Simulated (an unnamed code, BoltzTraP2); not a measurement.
# K3SeI (invented, antiperovskite type): deformation potentials from strained cells

Wanted: volume and shear deformation potentials of K3SeI (invented, antiperovskite type), with elastic constants from the same runs. The cell was relaxed beforehand at this level; its volume lies 20.0 % under that of the starting entry.

Program: the unnamed code. Level of theory: DFT PBE, scalar-relativistic, plane waves, PAW. Results are calculated unless marked as measured.

## (1) The structure

Symmetry: Pm-3m, No. 221, cubic system. Conventional cell: a = 6.237 Å, b = 6.237 Å, c = 6.237 Å, α = 90.00°, β = 90.00°, γ = 90.00°. Nearest to I lie 12 K at 4.41 Å. Nearest to Se lie 6 K at 3.12 Å. Nearest to K lie 2 Se at 3.12 Å and 8 K at 4.41 Å and 4 I at 4.41 Å. Farther neighbours and most contacts between anions are not listed.

## (2) Tighter thresholds

The runs that follow take small differences, which need a base closer to rest than an ordinary relaxation gives.

File input.yaml:

```yaml
crystal:
  lattice:
    - [6.237098625, 0.0, 0.0]
    - [0.0, 6.237098625, 0.0]
    - [0.0, 0.0, 6.237098625]
  atoms:
    - { symbol: I, position: [0.0, 0.0, 0.0] }
    - { symbol: Se, position: [0.5, 0.5, 0.5] }
    - { symbol: K, position: [0.5, 0.5, 0.0] }
    - { symbol: K, position: [0.5, 0.0, 0.5] }
    - { symbol: K, position: [0.0, 0.5, 0.5] }
kpoints:
  mp_grid: { grid: [6, 6, 6] }
hamiltonian:
  xc: pbe
scf:
  occupations: { method: fixed }
output:
  forces: true
  stress: true
  eigenvalues: true
  write_density: true
  write_potential: true
  elf: true
  volumetric_format: npy
relax:
  adjacent_minimum: "off"
  f_tol: 0.001
  max_steps: 60
  cell: { stress_tol: 0.01 }
```

Launch:

```
$ dft run input.yaml --threads 4 --pin off --max-ram 9216MiB --backend cpu --events-out ev --progress --plain --runs-dir out
```

Numbers of over 12 decimals in the logs are rounded to 6 here.

The log of the run:

```text
Engine: dft, aarch64-unknown-linux-gnu
Pseudopotentials: kind: paw
Pseudopotential: I, paw, valence charge 17, recommended cutoff 420 eV (normal), I.paw
Pseudopotential: Se, paw, valence charge 16, recommended cutoff 420 eV (normal), Se.paw
Pseudopotential: K, paw, valence charge 9, recommended cutoff 420 eV (normal), K.paw
Functional definition: PBE
  parameter kappa = 0.804
[...]
cell:  # Å, volume = 242.6319 Å³
    - [6.237098625, 0.0, 0.0]
    - [0.0, 6.237098625, 0.0]
    - [0.0, 0.0, 6.237098625]
  atoms:
    - { symbol: I, position: [0.0, 0.0, 0.0] }
    - { symbol: Se, position: [0.5, 0.5, 0.5] }
    - { symbol: K, position: [0.5, 0.5, 0.0] }
    - { symbol: K, position: [0.5, 0.0, 0.5] }
    - { symbol: K, position: [0.0, 0.5, 0.5] }
[key lines of the parts left out:]
SCF converged after 6 iterations
Free energy (F): -17601.175642 eV
Fermi energy:    2.137794 eV
P = ⅓ Tr σ = -0.0090 GPa (-0.090 kbar)
```

It took 5.7 s on 4 threads of Arm Neoverse V2, shared host; peak memory 0.65 GiB.

Little changed from the start: no atom moved by 0.005 Å and no cell edge by 0.1 %.

This step gave:

* free energy: -17601.1756 eV
* pressure: -0.008980 GPa
* energy per atom: -3520.2351 eV
* volume per atom: 48.53 Å³
* VBM k: 0, 0, 0
* CBM k: 0, 0, 0
* gap on the ground-state mesh: 1.704 eV
* direct gap on the ground-state mesh: 1.704 eV

## (3) Curvature at the band edges

Central differences along 13 directions give the curvature at each extremum. Two step lengths are used, which the caption names.

input.yaml, the sections that differ from step 2:

```yaml
scf:
  occupations: { method: gaussian, width: 0.01 }
  n_extra_bands: 11
output:
  eigenvalues: true
  eigenstates:
    kpoints:
      - [0.0, 0.0, 0.0]
      - [0.007941321, 0.0, 0.0]
      - [0.0, 0.007941321, 0.0]
      - [0.0, 0.0, 0.007941321]
      - [0.005615362, 0.005615362, 0.0]
      - [0.005615362, -0.005615362, 0.0]
      - [0.005615362, 0.0, 0.005615362]
      - [0.005615362, 0.0, -0.005615362]
      [... 98 more points cut here ...]
checkpoint:
  read: start.run
  write: ck
  compress: false
  write_wavefunctions: false
  write_every: 100000
# crystal, kpoints, hamiltonian: as in step 2
# relax: removed
```

The log of the run:

```text
Warning: checkpoint.read: basis.xc_grid differs: saved 2, current 1 (points along each axis for each point of the dense box; where the key is left out runs that use forces, runs that use the stress, dielectric runs by a finite field, finite-displacement phonons, runs of phonons.displacement_patterns under a GGA or a meta-GGA, phonons by method: dfpt, dielectric runs by the response, runs on support functions, runs on [...]
[...]
--- Band table (eV; the first three rows and the last of 20) ---
  k-point 0: bands = [... 26 lower, 0.5649, 2.1378, 2.1378, 2.1378, 3.8422, 5.7105, 5.7105, 6.7135, ... 7 higher]
  k-point 1: bands = [... 26 lower, 0.5675, 1.9303, 2.1131, 2.1131, 4.1145, 5.8296, 5.8562, 6.7905, ... 7 higher]
  k-point 2: bands = [... 26 lower, 0.5727, 1.5885, 2.0647, 2.0647, 4.7169, 5.9816, 6.1405, 6.9972, ... 7 higher]
  k-point 19: bands = [... 26 lower, 0.4493, 1.3759, 1.3759, 1.3759, 6.4535, 6.4535, 6.4535, 6.8105, ... 7 higher]
[key lines of the parts left out:]
SCF converged after 3 iterations
Free energy (F): -17601.175708 eV
Fermi energy:    2.990078 eV
```

Elapsed: 12 s, on 4 threads; peak memory 0.82 GiB; 48 s of CPU time.

Numbers from this step:

```
free energy                     : -17601.1757 eV
gap                             : 1.704 eV
least direct gap at the extrema : 1.704 eV
```

Principal masses from central differences at 0.008 and 0.03 1/Å; none where several bands meet, where no mass tensor could be fitted or where the gap at the point is too small for a parabola. Band extrema:

```tsv
band	point	k1	k2	k3	valleys in the zone	degeneracy	E - E_VBM (eV)	direct gap there (eV)	m1 (m_e)	m2 (m_e)	m3 (m_e)	DOS mass of one valley (m_e)	conductivity mass (m_e)	non-parabolicity (1/eV)
conduction	Γ	0	0	0	1	1	1.704	1.704	0.351	0.351	0.351	0.351	0.351	-
valence	Γ	0	0	0	1	3	0	1.704	-	-	-	-	-	-
```

The refined gap is 1.704 eV, within a few meV of the value on the ground-state mesh. The valence top is threefold here, which spin–orbit coupling would split.

## (4) Strained cell: uniform, +0.5 %

Uniform scaling of the cell gives the volume potentials and the stiffness against it.

The cell differs from the one that the last finished run ended in (a 6.237 → 6.268 Å, b 6.237 → 6.268 Å, c 6.237 → 6.268 Å).

File input.yaml:

```yaml
crystal:
  lattice:
    - [6.2682841181, 0.0, 0.0]
    - [0.0, 6.2682841181, 0.0]
    - [0.0, 0.0, 6.2682841181]
  atoms:
    - { symbol: I, position: [0.0, 0.0, 0.0] }
    - { symbol: Se, position: [0.5, 0.5, 0.5] }
    - { symbol: K, position: [0.5, 0.5, 0.0] }
    - { symbol: K, position: [0.5, 0.0, 0.5] }
    - { symbol: K, position: [0.0, 0.5, 0.5] }
kpoints:
  mp_grid: { grid: [4, 4, 4] }
hamiltonian:
  xc: pbe
scf:
  occupations: { method: gaussian, width: 0.01 }
  n_extra_bands: 9
output:
  forces: true
  stress: true
  eigenvalues: true
  eigenstates: { kpoints: [[0.0, 0.0, 0.0], [0.0, 0.0, 0.0]] }
  write_potential: true
  volumetric_format: npy
```

The log of the run:

```text
[...]
Crystal: 5 atoms, lattice volume = 246.290 Å³
Basis set: ecut = 420 eV, 4801 PW (Γ), exchange–correlation on 90×90×90 points (8 copies of the dense FFT grid, shifted against one another)
Bands: 39, of which v1, the nominal top of the filled ones, is band 30 counted from 1 (29 counted from 0)
Symmetry: 48 space group operations
[...]
k-points: 10 of 64
[...]
k-point 0: bands = [... 26 lower, 0.4951, 2.0421, 2.0421, 2.0421, 3.7396, 5.6214, 5.6214, 6.6279, ... 5 higher]
  k-point 1: bands = [... 26 lower, 0.5004, 1.6653, 1.9949, 1.9949, 4.2843, 5.8624, 5.8780, 6.7944, ... 5 higher]
  k-point 2: bands = [... 26 lower, 0.5060, 1.3620, 1.9490, 1.9490, 5.1262, 5.5774, 6.2832, 7.0737, ... 5 higher]
  k-point 9: bands = [... 26 lower, 0.3827, 1.3034, 1.3034, 1.3034, 6.3459, 6.3459, 6.3459, 6.7023, ... 5 higher]
[key lines of the parts left out:]
SCF converged after 6 iterations
Free energy (F): -17601.173160 eV
Fermi energy:    2.890903 eV
P = ⅓ Tr σ = -0.1626 GPa (-1.626 kbar)
```

Wall time 2 s (4 threads); peak memory 0.6 GiB.

From the run's Fermi level; bands 1 to 30 are filled. Levels at the listed points:

```tsv
k1	k2	k3	band 28 (eV)	band 29 (eV)	band 30 (eV)	band 31 (eV)	band 32 (eV)	band 33 (eV)
0	0	0	-0.8488	-0.8488	-0.8488	0.8487	2.731	2.731
0	0	0	-0.8488	-0.8488	-0.8488	0.8487	2.731	2.731
```

The pressure is -0.16 GPa.

The run ends at a pressure of -0.16 GPa.

## (5) Strained cell: uniform, -0.5 %

The opposite sign, so that central differences cancel the even orders.

The cell differs from the one that the last finished run ended in (a 6.268 → 6.206 Å, b 6.268 → 6.206 Å, c 6.268 → 6.206 Å).

input.yaml, as its differences from that of step 4:

```diff
@@ -2,5 +2,5 @@
   lattice:
-    - [6.2682841181, 0.0, 0.0]
-    - [0.0, 6.2682841181, 0.0]
-    - [0.0, 0.0, 6.2682841181]
+    - [6.2059131319, 0.0, 0.0]
+    - [0.0, 6.2059131319, 0.0]
+    - [0.0, 0.0, 6.2059131319]
   atoms:
```

The log of the run:

```text
[...]
Crystal: 5 atoms, lattice volume = 239.011 Å³
Basis set: ecut = 420 eV, 4697 PW (Γ), exchange–correlation on 90×90×90 points (8 copies of the dense FFT grid, shifted against one another)
Bands: 39, of which v1, the nominal top of the filled ones, is band 30 counted from 1 (29 counted from 0)
Symmetry: 48 space group operations
[...]
k-points: 10 of 64
[...]
k-point 0: bands = [... 26 lower, 0.6359, 2.2380, 2.2380, 2.2380, 3.9472, 5.8008, 5.8008, 6.8009, ... 5 higher]
  k-point 1: bands = [... 26 lower, 0.6408, 1.8398, 2.1868, 2.1868, 4.5059, 6.0611, 6.0691, 6.9713, ... 5 higher]
  k-point 2: bands = [... 26 lower, 0.6459, 1.5194, 2.1372, 2.1372, 5.3409, 5.8511, 6.4664, 7.2580, ... 5 higher]
  k-point 9: bands = [... 26 lower, 0.5169, 1.4517, 1.4517, 1.4517, 6.5630, 6.5630, 6.5630, 6.9206, ... 5 higher]
[key lines of the parts left out:]
SCF converged after 7 iterations
Free energy (F): -17601.173449 eV
Fermi energy:    3.092640 eV
P = ⅓ Tr σ = 0.1582 GPa (1.582 kbar)
```

Run time: 2 s. Hardware: 4 threads; peak memory 0.6 GiB; 7 s of CPU time.

From the run's Fermi level; bands 1 to 30 are filled. Levels at the listed points:

```tsv
k1	k2	k3	band 28 (eV)	band 29 (eV)	band 30 (eV)	band 31 (eV)	band 32 (eV)	band 33 (eV)
0	0	0	-0.8546	-0.8546	-0.8546	0.8546	2.708	2.708
0	0	0	-0.8546	-0.8546	-0.8546	0.8546	2.708	2.708
```

The pressure is 0.16 GPa.

The run ends at a pressure of 0.16 GPa.

## (6) Strained cell: along z, +0.5 %

A stretch along z lowers the symmetry: it can split degenerate edges and shift valleys on the z axis against those on x and y.

The cell differs from the one that the last finished run ended in (a 6.206 → 6.237 Å, b 6.206 → 6.237 Å, c 6.206 → 6.268 Å).

input.yaml, as its differences from that of step 5:

```diff
@@ -2,5 +2,5 @@
   lattice:
-    - [6.2059131319, 0.0, 0.0]
-    - [0.0, 6.2059131319, 0.0]
-    - [0.0, 0.0, 6.2059131319]
+    - [6.237098625, 0.0, 0.0]
+    - [0.0, 6.237098625, 0.0]
+    - [0.0, 0.0, 6.2682841181]
   atoms:
```

The log of the run:

```text
[...]
Crystal: 5 atoms, lattice volume = 243.845 Å³
Basis set: ecut = 420 eV, 4753 PW (Γ), exchange–correlation on 90×90×90 points (8 copies of the dense FFT grid, shifted against one another)
Bands: 39, of which v1, the nominal top of the filled ones, is band 30 counted from 1 (29 counted from 0)
Symmetry: 16 space group operations
[...]
k-points: 18 of 64
[...]
k-point 0: bands = [... 26 lower, 0.5430, 2.0979, 2.1105, 2.1105, 3.8078, 5.6726, 5.6888, 6.6813, ... 5 higher]
  k-point 1: bands = [... 26 lower, 0.5480, 1.7204, 2.0629, 2.0629, 4.3559, 5.9193, 5.9439, 6.8580, ... 5 higher]
  k-point 2: bands = [... 26 lower, 0.5533, 1.4166, 2.0166, 2.0166, 5.1966, 5.6559, 6.3435, 7.1348, ... 5 higher]
  k-point 17: bands = [... 26 lower, 0.4288, 1.3509, 1.3509, 1.3542, 6.4149, 6.4149, 6.4228, 6.7742, ... 5 higher]
[key lines of the parts left out:]
SCF converged after 7 iterations
Free energy (F): -17601.174550 eV
Fermi energy:    2.959182 eV
P = ⅓ Tr σ = -0.0600 GPa (-0.600 kbar)
```

The job ended after 3.1 s (4 threads; peak memory 0.63 GiB; 12 s of CPU time).

From the run's Fermi level; bands 1 to 30 are filled. Levels at the listed points:

```tsv
k1	k2	k3	band 28 (eV)	band 29 (eV)	band 30 (eV)	band 31 (eV)	band 32 (eV)	band 33 (eV)
0	0	0	-0.8613	-0.8487	-0.8487	0.8487	2.713	2.73
0	0	0	-0.8613	-0.8487	-0.8487	0.8487	2.713	2.73
```

At this level the gap is 1.70 eV on the k-mesh of the self-consistent run, which can miss the band edges.

## (7) Strained cell: along z, -0.5 %

The same strain reversed: the difference of the two runs gives the linear term.

The cell differs from the one that the last finished run ended in (c 6.268 → 6.206 Å).

input.yaml, as its differences from that of step 6:

```diff
@@ -4,3 +4,3 @@
     - [0.0, 6.237098625, 0.0]
-    - [0.0, 0.0, 6.2682841181]
+    - [0.0, 0.0, 6.2059131319]
   atoms:
```

The log of the run:

```text
[...]
Crystal: 5 atoms, lattice volume = 241.419 Å³
Basis set: ecut = 420 eV, 4721 PW (Γ), exchange–correlation on 90×90×90 points (8 copies of the dense FFT grid, shifted against one another)
Bands: 39, of which v1, the nominal top of the filled ones, is band 30 counted from 1 (29 counted from 0)
Symmetry: 16 space group operations
[...]
k-points: 18 of 64
[...]
k-point 0: bands = [... 26 lower, 0.5916, 2.1672, 2.1672, 2.1805, 3.8770, 5.7324, 5.7486, 6.7351, ... 5 higher]
  k-point 1: bands = [... 26 lower, 0.5920, 1.7830, 2.1164, 2.1164, 4.4323, 5.9942, 6.0112, 6.9063, ... 5 higher]
  k-point 2: bands = [... 26 lower, 0.5974, 1.4630, 2.0671, 2.0671, 5.2687, 5.7704, 6.4049, 7.1956, ... 5 higher]
  k-point 17: bands = [... 26 lower, 0.4725, 1.3994, 1.4025, 1.4025, 6.4843, 6.4926, 6.4926, 6.8469, ... 5 higher]
[key lines of the parts left out:]
SCF converged after 7 iterations
Free energy (F): -17601.174647 eV
Fermi energy:    3.028769 eV
P = ⅓ Tr σ = 0.0469 GPa (0.469 kbar)
```

Wall time 3 s (4 threads); peak memory 0.63 GiB.

From the run's Fermi level; bands 1 to 30 are filled. Levels at the listed points:

```tsv
k1	k2	k3	band 28 (eV)	band 29 (eV)	band 30 (eV)	band 31 (eV)	band 32 (eV)	band 33 (eV)
0	0	0	-0.8616	-0.8616	-0.8483	0.8483	2.704	2.72
0	0	0	-0.8616	-0.8616	-0.8483	0.8483	2.704	2.72
```

The run ends at a pressure of 0.05 GPa.

(Continued in part 2 of 2.)

[Launcher and loader lines and one remark on files are left out of these logs.]

[Logs are printed without paths, hosts, clocks, repeated set-up lines and the standing remarks that a program may print on its own settings, such as how far it seeks lower states.]

[Hosts, paths, dates, database ids (printed as entryN), source tags and the programs' standing remarks are cut or masked in the printed files.]
